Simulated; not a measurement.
# Photoemission of amorphous Ge, part 3 of 6

Wanted: XPS lines and valence band of amorphous Ge, from a random start taken through short hot and cool dynamics.

DFT, PBEsol, plane-wave PAW, scalar-relativistic; PAW set soft_1.

So far. Step 3 (Dynamics at 2200 K): Beyond half the shortest lattice vector, 5.0 Å, g(r) counts periodic images.

### 4. Dynamics at 1210 K

A short run with the thermostat set to 1210 K, starting from rest and too brief to equilibrate, lets it settle further; the cutoff and mesh are cut down, since only a plausible structure is wanted.

input.yaml reads:

```yaml
crystal:
  lattice:
    - [10.0434948146, 0.0, 0.0]
    - [0.0, 10.0434948146, 0.0]
    - [0.0, 0.0, 10.0434948146]
  atoms:
    - { symbol: Ge, position: [0.9949505614, 0.368803068, 0.9855893588] }
    - { symbol: Ge, position: [0.0017667661, 0.7073455081, 0.5287914583] }
    - { symbol: Ge, position: [0.5138163437, 0.254934196, 0.685129293] }
    - { symbol: Ge, position: [0.6737336653, 0.8785306094, 0.1651072893] }
    - { symbol: Ge, position: [0.4761727806, 1.0806041577, 0.9498181186] }
    - { symbol: Ge, position: [0.2785101253, 0.6268970386, 0.9447883498] }
    - { symbol: Ge, position: [0.9625823861, 0.6977710818, 0.3108035193] }
    - { symbol: Ge, position: [0.7279033655, 0.7446793204, 0.3867987497] }
    - { symbol: Ge, position: [1.0484904543, 0.3827952055, 0.3139540811] }
    - { symbol: Ge, position: [0.6242668696, 0.345904431, 1.0782022038] }
    - { symbol: Ge, position: [0.1351496405, 0.1599856238, 0.9713609993] }
    - { symbol: Ge, position: [1.0632458056, 0.4160623033, 0.6997960143] }
    - { symbol: Ge, position: [0.1535499977, 1.0355475506, 0.3478486003] }
    - { symbol: Ge, position: [0.6497608242, 0.3920038286, 0.3973395485] }
    - { symbol: Ge, position: [0.3623370974, 0.8382949201, 0.3681682446] }
    - { symbol: Ge, position: [0.3283092111, 0.4315244563, 0.653878835] }
    - { symbol: Ge, position: [0.6009457302, -0.0024850903, 0.6413668724] }
    - { symbol: Ge, position: [0.2403138068, 0.7209789405, 0.6039271681] }
    - { symbol: Ge, position: [0.5636211165, 0.1572481633, 0.2106445408] }
    - { symbol: Ge, position: [-0.100424264, 0.303822754, 0.5406200642] }
    - { symbol: Ge, position: [0.2418158038, 0.8908730174, 0.8722481841] }
    - { symbol: Ge, position: [0.3155885069, 0.3643940556, 0.2322804505] }
    - { symbol: Ge, position: [0.2505855448, 1.0518357168, 0.6886384524] }
    - { symbol: Ge, position: [0.6133427866, 0.7422688006, 0.672788276] }
    - { symbol: Ge, position: [-0.0283656281, 0.9490985845, 1.0360065706] }
    - { symbol: Ge, position: [-0.0844002943, 1.2117111204, 0.1532561281] }
    - { symbol: Ge, position: [0.8004483373, 1.0963150294, 0.6002549306] }
    - { symbol: Ge, position: [0.8388882915, 0.6163200786, 0.7709311683] }
    - { symbol: Ge, position: [0.41913187, 0.1155127456, 0.46979484] }
    - { symbol: Ge, position: [0.7722424152, 0.0216151617, 0.8324366179] }
    - { symbol: Ge, position: [0.3417522883, 0.3699790749, -0.0432320875] }
    - { symbol: Ge, position: [0.5266148752, 0.7386263109, -0.0022872642] }
    - { symbol: Ge, position: [0.2148270494, 0.6711646606, 0.2078042684] }
    - { symbol: Ge, position: [0.1834973297, 0.2475715266, 0.5387733459] }
    - { symbol: Ge, position: [0.8594387704, 0.96926928, 0.3071162256] }
    - { symbol: Ge, position: [0.0184050553, 0.6484778257, 1.0032537487] }
    - { symbol: Ge, position: [0.983833561, 0.909039997, 0.6963065174] }
    - { symbol: Ge, position: [0.7066924936, 0.3076954273, 0.8278601012] }
    - { symbol: Ge, position: [0.3014501428, 1.0416141078, 0.1691134333] }
    - { symbol: Ge, position: [0.7038866094, 0.5548715729, 0.9628127608] }
    - { symbol: Ge, position: [0.4323581705, 0.5730652609, 0.3413098374] }
    - { symbol: Ge, position: [0.8071261413, 0.5077776027, 0.2039446348] }
kpoints:
  mp_grid: { grid: [1, 1, 1] }
scf:
  occupations: { method: fermi_dirac, width: 0.1 }
  n_extra_bands: 27
hamiltonian:
  xc: pbesol
  pseudopotentials: { kind: paw, paw: { folder: soft_1 }, xc_functional: pbe }
output:
  forces: true
basis:
  ecutwfc: 320
md:
  timestep: 2.5
  n_steps: 396
  ensemble: nvt_langevin
  temperature: 1210
  seed: 2
```

Command:

```console
dft run input.yaml --threads 8 --pin off --max-ram 23552MiB --backend cpu --events-out ev --progress --plain --runs-dir out
```

Numbers of over 12 decimals in the logs are rounded to 6 here.

Output:

```text
[...]
Crystal: 42 atoms, lattice volume = 1013.105 Å³
Basis set: ecut = 320 eV, 13205 PW (Γ), exchange–correlation on 120×120×120 points (8 copies of the dense FFT grid, shifted against one another)
Bands: 321, of which v1, the nominal top of the filled ones, is band 294 counted from 1 (293 counted from 0)
Symmetry: 1 space group operations
k-points: 1
[...]
SCF iter   1: F=—  HF=-178633.162456 eV  |F-HF|=—  |Δ(HF+E_count)|=         —  Δρ=1.89e-2  dr2=4.69e0  ethr=3.10e-3  ⟨swp⟩=6.0  Hψ=1183  notcnv=0
[...]
SCF iter  13: F=-178632.094681 eV  HF=-178632.094681 eV  |F-HF|=5.41e-9  |Δ(HF+E_count)|=   5.53e-9  Δρ=4.57e-7  dr2=8.81e-9  ethr=7.14e-12  ⟨swp⟩=3.0  Hψ=916  notcnv=0
SCF 1 converged in 13 iterations: F = -178632.094681 eV  dr2 = 8.81e-9
[...]
md step     0: t =     0.00 fs  T =     0.0 K  F+E_penalty+E_count = -178632.09468066 eV  E_kin = 0.000000 eV  (13 SCF iters)
[...]
SCF iter   5: F=-178632.112174 eV  HF=-178632.112174 eV  |F-HF|=3.17e-8  |Δ(HF+E_count)|=   6.13e-8  Δρ=9.82e-7  dr2=3.47e-8  ethr=7.14e-12  ⟨swp⟩=4.0  Hψ=1199  notcnv=0
SCF 2 converged in 5 iterations: F = -178632.112174 eV  dr2 = 3.47e-8
md step     1: t =     2.50 fs  T =    70.1 K  F+E_penalty+E_count = -178632.11217378 eV  E_kin = 0.380661 eV  (5 SCF iters)
[...]
SCF iter   6: F=-178632.175838 eV  HF=-178632.175838 eV  |F-HF|=5.33e-9  |Δ(HF+E_count)|=   2.32e-8  Δρ=6.40e-7  dr2=7.93e-9  ethr=7.14e-12  ⟨swp⟩=4.0  Hψ=980  notcnv=0
SCF 3 converged in 6 iterations: F = -178632.175838 eV  dr2 = 7.93e-9
md step     2: t =     5.00 fs  T =   154.2 K  F+E_penalty+E_count = -178632.17583829 eV  E_kin = 0.837111 eV  (6 SCF iters)
[... from here on, the SCF cycles and remarks between the steps are left out ...]
md step     3: t =     7.50 fs  T =   255.8 K  F+E_penalty+E_count = -178632.30509356 eV  E_kin = 1.388637 eV  (6 SCF iters)
md step     4: t =    10.00 fs  T =   326.4 K  F+E_penalty+E_count = -178632.49566613 eV  E_kin = 1.771780 eV  (6 SCF iters)
md step     5: t =    12.50 fs  T =   387.5 K  F+E_penalty+E_count = -178632.72582265 eV  E_kin = 2.103626 eV  (5 SCF iters)
md step     6: t =    15.00 fs  T =   486.5 K  F+E_penalty+E_count = -178632.99113526 eV  E_kin = 2.641042 eV  (5 SCF iters)
md step     7: t =    17.50 fs  T =   571.8 K  F+E_penalty+E_count = -178633.27579811 eV  E_kin = 3.104007 eV  (5 SCF iters)
md step     8: t =    20.00 fs  T =   678.5 K  F+E_penalty+E_count = -178633.56049873 eV  E_kin = 3.683335 eV  (5 SCF iters)
md step     9: t =    22.50 fs  T =   787.9 K  F+E_penalty+E_count = -178633.83458263 eV  E_kin = 4.277577 eV  (5 SCF iters)
md step    10: t =    25.00 fs  T =   853.0 K  F+E_penalty+E_count = -178634.08673775 eV  E_kin = 4.630630 eV  (7 SCF iters)
md step    11: t =    27.50 fs  T =   925.2 K  F+E_penalty+E_count = -178634.32414268 eV  E_kin = 5.022881 eV  (5 SCF iters)
md step    12: t =    30.00 fs  T =   966.7 K  F+E_penalty+E_count = -178634.54772103 eV  E_kin = 5.247959 eV  (5 SCF iters)
md step    13: t =    32.50 fs  T =   999.6 K  F+E_penalty+E_count = -178634.74388619 eV  E_kin = 5.426621 eV  (5 SCF iters)
md step    14: t =    35.00 fs  T =   984.5 K  F+E_penalty+E_count = -178634.91154476 eV  E_kin = 5.344954 eV  (5 SCF iters)
md step    15: t =    37.50 fs  T =  1023.6 K  F+E_penalty+E_count = -178635.06232674 eV  E_kin = 5.557228 eV  (5 SCF iters)
md step    16: t =    40.00 fs  T =  1086.3 K  F+E_penalty+E_count = -178635.19343470 eV  E_kin = 5.897201 eV  (5 SCF iters)
md step    17: t =    42.50 fs  T =  1049.6 K  F+E_penalty+E_count = -178635.29822791 eV  E_kin = 5.698026 eV  (5 SCF iters)
md step    18: t =    45.00 fs  T =   996.0 K  F+E_penalty+E_count = -178635.38375810 eV  E_kin = 5.407422 eV  (5 SCF iters)
md step    19: t =    47.50 fs  T =   986.5 K  F+E_penalty+E_count = -178635.45822929 eV  E_kin = 5.355752 eV  (5 SCF iters)
md step    20: t =    50.00 fs  T =   987.6 K  F+E_penalty+E_count = -178635.51224347 eV  E_kin = 5.361503 eV  (7 SCF iters)
md step    21: t =    52.50 fs  T =  1004.1 K  F+E_penalty+E_count = -178635.53944384 eV  E_kin = 5.451176 eV  (5 SCF iters)
md step    22: t =    55.00 fs  T =  1045.7 K  F+E_penalty+E_count = -178635.54915253 eV  E_kin = 5.677046 eV  (5 SCF iters)
md step    23: t =    57.50 fs  T =  1043.9 K  F+E_penalty+E_count = -178635.54516235 eV  E_kin = 5.667123 eV  (5 SCF iters)
md step    24: t =    60.00 fs  T =  1082.9 K  F+E_penalty+E_count = -178635.52649110 eV  E_kin = 5.879150 eV  (5 SCF iters)
md step    25: t =    62.50 fs  T =  1030.4 K  F+E_penalty+E_count = -178635.49484659 eV  E_kin = 5.594076 eV  (5 SCF iters)
md step    26: t =    65.00 fs  T =  1103.8 K  F+E_penalty+E_count = -178635.45719408 eV  E_kin = 5.992354 eV  (5 SCF iters)
md step    27: t =    67.50 fs  T =  1080.2 K  F+E_penalty+E_count = -178635.42003123 eV  E_kin = 5.864336 eV  (5 SCF iters)
md step    28: t =    70.00 fs  T =  1058.7 K  F+E_penalty+E_count = -178635.38758053 eV  E_kin = 5.747406 eV  (5 SCF iters)
md step    29: t =    72.50 fs  T =  1023.7 K  F+E_penalty+E_count = -178635.37006878 eV  E_kin = 5.557499 eV  (6 SCF iters)
md step    30: t =    75.00 fs  T =  1072.9 K  F+E_penalty+E_count = -178635.37122913 eV  E_kin = 5.824450 eV  (7 SCF iters)
md step    31: t =    77.50 fs  T =  1101.5 K  F+E_penalty+E_count = -178635.37906597 eV  E_kin = 5.980212 eV  (5 SCF iters)
md step    32: t =    80.00 fs  T =  1157.9 K  F+E_penalty+E_count = -178635.39489337 eV  E_kin = 6.285937 eV  (5 SCF iters)
md step    33: t =    82.50 fs  T =  1209.0 K  F+E_penalty+E_count = -178635.41115248 eV  E_kin = 6.563708 eV  (5 SCF iters)
md step    34: t =    85.00 fs  T =  1210.8 K  F+E_penalty+E_count = -178635.41982620 eV  E_kin = 6.573467 eV  (5 SCF iters)
md step    35: t =    87.50 fs  T =  1253.0 K  F+E_penalty+E_count = -178635.44000987 eV  E_kin = 6.802704 eV  (6 SCF iters)
md step    36: t =    90.00 fs  T =  1295.7 K  F+E_penalty+E_count = -178635.46023350 eV  E_kin = 7.034027 eV  (5 SCF iters)
md step    37: t =    92.50 fs  T =  1277.2 K  F+E_penalty+E_count = -178635.46696118 eV  E_kin = 6.933715 eV  (5 SCF iters)
md step    38: t =    95.00 fs  T =  1333.4 K  F+E_penalty+E_count = -178635.48041079 eV  E_kin = 7.238818 eV  (6 SCF iters)
md step    39: t =    97.50 fs  T =  1247.8 K  F+E_penalty+E_count = -178635.49359302 eV  E_kin = 6.774157 eV  (6 SCF iters)
[...]
md step    85: t =   212.50 fs  T =  1347.0 K  F+E_penalty+E_count = -178634.88383893 eV  E_kin = 7.312597 eV  (5 SCF iters)
md step    86: t =   215.00 fs  T =  1362.7 K  F+E_penalty+E_count = -178634.77628757 eV  E_kin = 7.398057 eV  (6 SCF iters)
md step    87: t =   217.50 fs  T =  1415.2 K  F+E_penalty+E_count = -178634.66653228 eV  E_kin = 7.682937 eV  (5 SCF iters)
md step    88: t =   220.00 fs  T =  1386.5 K  F+E_penalty+E_count = -178634.55671340 eV  E_kin = 7.527427 eV  (5 SCF iters)
md step    89: t =   222.50 fs  T =  1414.4 K  F+E_penalty+E_count = -178634.45582026 eV  E_kin = 7.678509 eV  (5 SCF iters)
md step    90: t =   225.00 fs  T =  1365.0 K  F+E_penalty+E_count = -178634.36560005 eV  E_kin = 7.410245 eV  (7 SCF iters)
md step    91: t =   227.50 fs  T =  1324.1 K  F+E_penalty+E_count = -178634.28547045 eV  E_kin = 7.188357 eV  (6 SCF iters)
md step    92: t =   230.00 fs  T =  1302.2 K  F+E_penalty+E_count = -178634.22671116 eV  E_kin = 7.069522 eV  (6 SCF iters)
md step    93: t =   232.50 fs  T =  1321.3 K  F+E_penalty+E_count = -178634.20607584 eV  E_kin = 7.172983 eV  (6 SCF iters)
md step    94: t =   235.00 fs  T =  1281.8 K  F+E_penalty+E_count = -178634.22778763 eV  E_kin = 6.958897 eV  (5 SCF iters)
md step    95: t =   237.50 fs  T =  1293.3 K  F+E_penalty+E_count = -178634.28401489 eV  E_kin = 7.021232 eV  (6 SCF iters)
SCF iter   1: F=—  HF=-178634.372970 eV  |F-HF|=—  |Δ(HF+E_count)|=         —  Δρ=1.27e-4  dr2=1.24e-4  ethr=2.94e-7  ⟨swp⟩=4.0  Hψ=1020  notcnv=0
[...]
SCF iter   5: F=-178634.372858 eV  HF=-178634.372858 eV  |F-HF|=2.98e-8  |Δ(HF+E_count)|=   4.76e-8  Δρ=1.01e-6  dr2=3.46e-8  ethr=7.14e-12  ⟨swp⟩=4.0  Hψ=997  notcnv=0
SCF 97 converged in 5 iterations: F = -178634.372858 eV  dr2 = 3.46e-8
md step    96: t =   240.00 fs  T =  1229.5 K  F+E_penalty+E_count = -178634.37285821 eV  E_kin = 6.674743 eV  (5 SCF iters)
SCF iter   1: F=—  HF=-178634.483880 eV  |F-HF|=—  |Δ(HF+E_count)|=         —  Δρ=1.36e-4  dr2=1.74e-4  ethr=2.11e-7  ⟨swp⟩=4.0  Hψ=1029  notcnv=0
[...]
```

Wall time 17 min (8 threads of Arm Neoverse V1, shared host); peak memory 1.1 GiB.

The trajectory, sampled:

```csv
time (fs),T (K),potential (meV/atom)
0.0,0,0.0
65.0,1104,-80.1
132.5,1212,-70.9
197.5,1426,-75.5
265.0,1346,-68.6
330.0,1355,-75.8
395.0,1157,-101.7
462.5,1518,-103.3
527.5,1123,-88.2
595.0,1115,-116.6
660.0,1145,-117.8
725.0,1067,-119.8
792.5,1251,-119.6
857.5,1069,-92.9
925.0,1211,-107.2
990.0,1021,-128.8
```

Mean square displacement at the end: Ge 2.0 Å².

The pair distribution g(r), Ge–Ge has structure finer than the step of the table below, so its rows give means over 0.25 Å, whole bins alone (the curve runs from 0.0375 to 5.96 Å). Peaks (Å: height): 2.737: 2.58, 3.263: 1.26, 3.787: 1.13, 4.237: 1.38, 4.688: 1.26, 5.213: 1.27, 5.887: 1.16.

From the last frames. Pair distribution g(r), Ge–Ge against r; means over each step:

```csv
r (Å),"pair distribution g(r), Ge–Ge"
2.00,0
2.25,0.141
2.50,1.43
2.75,2.02
3.00,1.24
3.25,0.873
3.50,0.766
3.75,0.978
4.00,0.903
4.25,1.20
4.50,0.992
4.75,1.11
5.00,0.975
5.25,1.14
5.50,0.914
5.75,0.883
```

Beyond half the shortest lattice vector, 5.0 Å, g(r) counts periodic images.

This step gave:

```
free energy             : -178637.5043 eV
energy at zero smearing : -178637.2892 eV
smearing term TS        : 0.4302 eV
Fermi energy            : 7.616 eV
gap by band count       : 0.1124 eV
```

(Part 3 of 6 ends here.)

[Logs are printed without paths, hosts, clocks, repeated set-up lines and the standing remarks that a program may print on its own settings, such as how far it seeks lower states.]

[Hosts, paths, dates, database ids (printed as entryN), source tags and the programs' standing remarks are cut or masked in the printed files.]

[Maps of the electrostatic potential energy from the program leave out the sawtooth potential of an applied field or a dipole correction, so their vacuum need not be flat; work functions include it.]
